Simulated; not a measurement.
Entries from a set of simulations; values are calculated unless marked as measured.

### Effective band structure of Ba2Mg4Sb3As (Sb on 75 % of the As sites, one arrangement)

It takes space group Cm (No. 8, monoclinic). The conventional cell has a = 17.984 Å, b = 4.701 Å, c = 8.142 Å, α = 90.00°, β = 116.92°, γ = 90.00°. Ba has 2 As at 3.44 Å and 4 Sb at 3.46 to 3.52 Å nearest. Nearest to Ba lie 1 As at 3.42 Å and 5 Sb at 3.45 to 3.51 Å. Sb has 4 Mg at 2.86 to 2.87 Å and 3 Ba at 3.47 to 3.49 Å nearest. Nearest to Sb lie 4 Mg at 2.85 to 2.89 Å and 3 Ba at 3.51 to 3.52 Å. Nearest to Sb lie 4 Mg at 2.85 to 2.93 Å and 3 Ba at 3.45 to 3.46 Å. Nearest to As lie 4 Mg at 2.73 to 2.78 Å and 3 Ba at 3.42 to 3.44 Å. It derives from BaMg2As2. Farther neighbours are not listed.

```yaml
method: DFT, r2SCAN, plane-wave PAW, default files, scalar-relativistic
program: unnamed code
settings_of_one_run: cutoff 500 eV, 4×4×4 k-mesh, Fermi-Dirac occupations, smearing width 0.05 eV, photon energies (21.2, 100, 150, 1486.7, 9251.7) eV, gaussian fwhm 0.35 eV, lorentzian fwhm at zero 0.2 eV, lorentzian slope 0.05 eV per eV, sample temperature 77 K, light unpolarised, analyser angle 54.7 deg from the beam (unpolarised) or the polarisation (linear), emission gaussian fwhm 0.2 eV, DOS method Gaussian, spectral half width 0.2 eV, supercell matrix ([0, 1, -1], [0, 1, 1], [2, 0, 0]), paw, PAW set soft 2
cost: 2 runs, 18 min in all on 4 threads of Arm Neoverse V2, shared host (the runs of this entry)
notes: The structure was built from a prototype and need not be the compound’s stable phase. At 1486.7 eV the valence spectrum has its highest listed peaks within 13 eV at 1.2 eV (Sb 5p), 3.2 eV (Sb 5p) and 8.6 eV (Sb 5s), and the deeper Sb 4d line at 28.2 eV is higher still (without the spin–orbit splitting that a measurement shows). Spin–orbit coupling is left out, which matters for the heavy atoms here. Semilocal Kohn–Sham gaps are too small.
least_gap_of_the_main_run_on_its_meshes_and_path: 1.15 eV
valence_top_among_the_solved_points: 0.00 eV, weight 0.94 at (0.00, 0.00, 0.00) of the small cell's zone
conduction_bottom_among_the_solved_points: 1.15 eV, weight 0.97 at (0.00, 0.50, 0.00) of the small cell's zone
weight_of_the_stored_levels_near_the_edges_6_ev_each_way_at_most_held_by_levels_of_under_half_a_state: 15 %, in 10.5 levels a point
strongest_listed_peak_within_13_ev_of_the_zero_at_1486p7_ev: 1.2 eV binding, mostly Sb 5p
strongest_listed_peak_within_13_ev_of_the_zero_at_21p2_ev: 1.2 eV binding, mostly Sb 5p
```

In Ba2Mg4Sb3As (Sb on 75 % of the As sites, one arrangement), 67 % of the unfolded weight of the stored levels near the edges (6 eV each way at most) lies in levels of weight 0.8 or more, which follow one band of the small cell, and 15 % in levels under 0.5; close or degenerate levels can share a band's weight without a visible splitting, and the cell has a gap of 1.15 eV. At 21.2 eV the valence spectrum has its highest listed peaks within 10.8 eV at 1.2 eV (Sb 5p) and 3.2 eV (Sb 5p).

[Logs are printed without paths, hosts, clocks, repeated set-up lines and the standing remarks that a program may print on its own settings, such as how far it seeks lower states.]

[Hosts, paths, dates, database ids (printed as entryN), source tags and the programs' standing remarks are cut or masked in the printed files.]

[Maps of the electrostatic potential energy from the program leave out the sawtooth potential of an applied field or a dipole correction, so their vacuum need not be flat; work functions include it.]
